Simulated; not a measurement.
## TaO2 (1T sheet): how robust is the cRPA U?

Wanted: the sensitivity and cost of U and J for TaO2 (1T sheet).

Program: an electronic-structure code. Level of theory: constrained RPA on PBE, plane waves, PAW. Results are calculated unless marked as measured.

Most raw output is cut from this account.

In doubt: RPA on norm-conserving files with a d shell is listed as unsure (step 7), so the values of those runs are not to be relied on.

### Step 1. Set-up

The cell holds 3 atoms: 1 Ta and 2 O. Cell: a = 3.040 Å, b = 3.040 Å, c = 28.793 Å, α = 90.0°, β = 90.0°, γ = 120.0°. Vacuum lies along c.

The structure was relaxed with PBE. The structure was generated from a model, not taken from a measurement. The runs that relaxed it are not among those shown. The program's search for lower electronic states was switched off, so nothing shows that the state found is the lowest. Spin-orbit coupling is left out unless a step names it. The default PAW set here is soft_2. Its files were made with PBE. The Coulomb interaction is cut off across the vacuum.

### Step 2. Base: Ta t2g, bands v1 to c2, 6×6×1 mesh, medium accuracy

Constrained RPA screens the interaction with every transition except those inside the target bands, which a later many-body model would treat itself.

input.yaml

```yaml
crystal:
  lattice:
    - [0.0, 2.14945937, 2.14945937]
    - [2.14945937, -2.14945937, 0.0]
    - [16.6235821, 16.6235821, -16.6235821]
  atoms:
    - { symbol: Ta, position: [0.0, 0.0, 0.3211981356] }
    - { symbol: O, position: [0.3333333333, 0.6666666667, 0.3602235766] }
    - { symbol: O, position: [0.6666666667, 0.3333333333, 0.2821726945] }
  periodic: [true, true, false]
kpoints:
  mp_grid: { grid: [12, 12, 1] }
hamiltonian:
  xc: pbe
scf:
  occupations: { method: gaussian, width: 0.08 }
  n_extra_bands: 19
  max_iter: 150
  lower_state_search: "off"
output:
  crpa:
    kmesh: [6, 6, 1]
    target_bands: [v1, c2]
    projections: [{ species: Ta, l: d, shell: 5, orbitals: [dxz, dyz, dxy] }]
  local_orbitals:
    kmesh: [12, 12, 1]
    orbitals: [{ species: Ta, l: d, shell: 5, orbitals: [dxz, dyz, dxy] }]
    window: { bands: [v1, c2] }
    seedname: lo
```

Launch:

```console
$ dft run input.yaml --threads 4 --pin off --max-ram 14745MiB --backend cpu --events-out ev --progress --plain --runs-dir out
```

Wall time 51 s (4 threads of Arm Neoverse V1, shared host); peak memory 1.4 GiB; 3.2 min of CPU time.

This step gave:

- U: 4.341 eV
- U prime (inter-orbital): 3.718 eV
- J: 0.3049 eV
- bare V: 11.08 eV
- bare J: 0.4173 eV
- stated bound on U: 0.01463 eV
- U over bare V: 0.3918
- electrons in the window: 1.000
- head of the constrained inverse dielectric matrix: 0.7326
- least eigenvalue of the projection's overlap: 0.5744
- target functions: 3
- bands in the sums: 30
- r.m.s. miss of the model bands: 2.06e-4 eV
- width of the target bands: 3.451 eV
- weight of the projected orbitals in the window: 0.7892

On the Ta t2g shell, screening brings the on-site interaction from 11.1 eV down to U = 4.34 eV.

### Step 3. Changed: 9×9×1 mesh

Changes to input.yaml since step 2:

```diff
@@ -21,9 +21,4 @@
   crpa:
-    kmesh: [6, 6, 1]
+    kmesh: [9, 9, 1]
     target_bands: [v1, c2]
     projections: [{ species: Ta, l: d, shell: 5, orbitals: [dxz, dyz, dxy] }]
-  local_orbitals:
-    kmesh: [12, 12, 1]
-    orbitals: [{ species: Ta, l: d, shell: 5, orbitals: [dxz, dyz, dxy] }]
-    window: { bands: [v1, c2] }
-    seedname: lo
```

Run time: 2.4 min. Hardware: 4 threads; peak memory 1.5 GiB; 9.1 min of CPU time.

Numbers from this step:

```
U                                                 : 4.336 eV
U prime (inter-orbital)                           : 3.713 eV
J                                                 : 0.3050 eV
bare V                                            : 11.06 eV
bare J                                            : 0.4172 eV
stated bound on U                                 : 0.01443 eV
U over bare V                                     : 0.3920
electrons in the window                           : 1.0000
head of the constrained inverse dielectric matrix : 0.7497
least eigenvalue of the projection's overlap      : 0.5744
target functions                                  : 3
bands in the sums                                 : 30
width of the target bands                         : 3.451 eV
weight of the projected orbitals in the window    : 0.7892
```

On the Ta t2g shell, screening brings the on-site interaction from 11.1 eV down to U = 4.34 eV.

### Step 4. Changed: smooth pair densities

Changes to input.yaml since step 3:

```diff
@@ -21,4 +21,5 @@
   crpa:
-    kmesh: [9, 9, 1]
+    kmesh: [6, 6, 1]
     target_bands: [v1, c2]
     projections: [{ species: Ta, l: d, shell: 5, orbitals: [dxz, dyz, dxy] }]
+    pair_densities: pseudo
```

Wall time 46 s (4 threads); peak memory 1.3 GiB.

Numbers from this step:

```
U                                                 : 4.375 eV
U prime (inter-orbital)                           : 3.731 eV
J                                                 : 0.3151 eV
bare V                                            : 11.08 eV
bare J                                            : 0.4173 eV
stated bound on U                                 : 0.008915 eV
U over bare V                                     : 0.3948
electrons in the window                           : 1.000
head of the constrained inverse dielectric matrix : 0.7337
least eigenvalue of the projection's overlap      : 0.5744
target functions                                  : 3
bands in the sums                                 : 30
width of the target bands                         : 3.451 eV
weight of the projected orbitals in the window    : 0.7892
```

On the Ta t2g shell, screening brings the on-site interaction from 11.1 eV down to U = 4.37 eV.

### Step 5. Changed: sums over states

Changes to input.yaml since step 4:

```diff
@@ -24,2 +24,4 @@
     projections: [{ species: Ta, l: d, shell: 5, orbitals: [dxz, dyz, dxy] }]
-    pair_densities: pseudo
+    accuracy: sum_over_states
+    n_empty_bands: 52
+    ecut_chi: 250
```

Elapsed: 25 s, on 4 threads; peak memory 0.88 GiB; 92 s of CPU time.

This variant gives U = 4.46 eV against 4.34 eV. It is a finite sum over empty states with no bound on its error and stays out of the table below.

### Step 6. Changed: sums without a band count

Changes to input.yaml since step 5:

```diff
@@ -25,3 +25 @@
     accuracy: sum_over_states
-    n_empty_bands: 52
-    ecut_chi: 250
```

Elapsed: 0.06 s, on 4 threads; peak memory 0.076 GiB.

The input was rejected at the start.

The program's message: “Error: 2 input errors — fix all and re-run”

The fault put into this input: sums without a band count.

### Step 7. Changed: potentials

This step: constrained RPA on PBE, plane waves, norm-conserving pseudopotentials.

Changes to input.yaml since step 6:

```diff
@@ -14,2 +14,3 @@
   xc: pbe
+  pseudopotentials: { kind: nc }
 scf:
@@ -24,2 +25 @@
     projections: [{ species: Ta, l: d, shell: 5, orbitals: [dxz, dyz, dxy] }]
-    accuracy: sum_over_states
```

Elapsed: 4.4 min, on 4 threads; peak memory 5.3 GiB.

Numbers from this step:

| Quantity | Value |
| --- | --- |
| U | 4.343 eV |
| U prime (inter-orbital) | 3.720 eV |
| J | 0.3049 eV |
| bare V | 11.08 eV |
| bare J | 0.4178 eV |
| stated bound on U | 0.01127 eV |
| U over bare V | 0.3919 |
| electrons in the window | 1.0000 |
| head of the constrained inverse dielectric matrix | 0.7327 |
| least eigenvalue of the projection's overlap | 0.5697 |
| target functions | 3 |
| bands in the sums | 30 |
| width of the target bands | 3.460 eV |
| weight of the projected orbitals in the window | 0.7870 |

On the Ta t2g shell, screening brings the on-site interaction from 11.1 eV down to U = 4.34 eV.

### Step 8. Changed: potentials

This step: constrained RPA on PBE, plane waves, PAW.

Changes to input.yaml since step 7:

```diff
@@ -14,3 +14,3 @@
   xc: pbe
-  pseudopotentials: { kind: nc }
+  pseudopotentials: { kind: paw, source: dft }
 scf:
```

Elapsed: 5.9 min, on 4 threads; peak memory 4 GiB.

This step gave:

```yaml
u: 4.336 eV
u_prime_inter_orbital: 3.713 eV
j: 0.3053 eV
bare_v: 11.08 eV
bare_j: 0.4177 eV
stated_bound_on_u: 0.009383 eV
u_over_bare_v: 0.3915
electrons_in_the_window: 1.0000
head_of_the_constrained_inverse_dielectric_matrix: 0.7335
least_eigenvalue_of_the_projection_s_overlap: 0.5694
target_functions: 3
bands_in_the_sums: 44
width_of_the_target_bands: 3.465 eV
weight_of_the_projected_orbitals_in_the_window: 0.7875
```

On the Ta t2g shell, screening brings the on-site interaction from 11.1 eV down to U = 4.34 eV.

### Step 9. Side by side

Times are wall times on 4 threads of Arm Neoverse V1, shared host, good to a factor of about two.

| run | bare V (eV) | U (eV) | J (eV) | bound on U (eV) | width (eV) | time |
| --- | --- | --- | --- | --- | --- | --- |
| target window | 11.08 | 4.341 | 0.305 | 0.0146 | 3.45 | 51 s |
| 9×9×1 mesh | 11.06 | 4.336 | 0.305 | 0.0144 | 3.45 | 2.4 min |
| smooth pair densities | 11.08 | 4.375 | 0.315 | 0.0089 | 3.45 | 46 s |
| potentials | 11.08 | 4.343 | 0.305 | 0.0113 | 3.46 | 4.4 min |
| potentials | 11.08 | 4.336 | 0.305 | 0.0094 | 3.47 | 5.9 min |

### Step 10. Summary of results

| Item | Value |
| --- | --- |
| target window | U 4.34 eV, J 0.30 eV |
| 9×9×1 mesh | U 4.34 eV, J 0.30 eV |
| smooth pair densities | U 4.37 eV, J 0.32 eV |
| potentials | U 4.34 eV, J 0.30 eV |
| potentials | U 4.34 eV, J 0.31 eV |

In words: 9×9×1 mesh moves U by −0.01 eV (within the solver's bounds, for the mean over orbitals) at 2.8 times the time. Smooth pair densities moves U by +0.03 eV. Potentials moves U by +0.001 eV (within the solver's bounds, for the mean over orbitals) at 5.2 times the time. Potentials moves U by −0.01 eV (within the solver's bounds, for the mean over orbitals) at 6.9 times the time. The printed bound covers the solver alone, not the mesh. The parent state is non-magnetic and the interaction static (zero frequency); U depends on the window and the orbitals, so it belongs to this model alone. Spin-orbit coupling, which is strong for atoms this heavy, is left out.

[Paths, hosts, dates, memory and timing lines, banners, echoed tables and standing remarks are left out of the program output.]

[Logs are printed without paths, hosts, clocks, repeated set-up lines and the standing remarks that a program may print on its own settings, such as how far it seeks lower states.]

[Runs of the session that timed out or met a known fault of the program may be left out.]

[Hosts, paths, dates, database ids (printed as entryN), source tags and the programs' standing remarks are cut or masked in the printed files.]
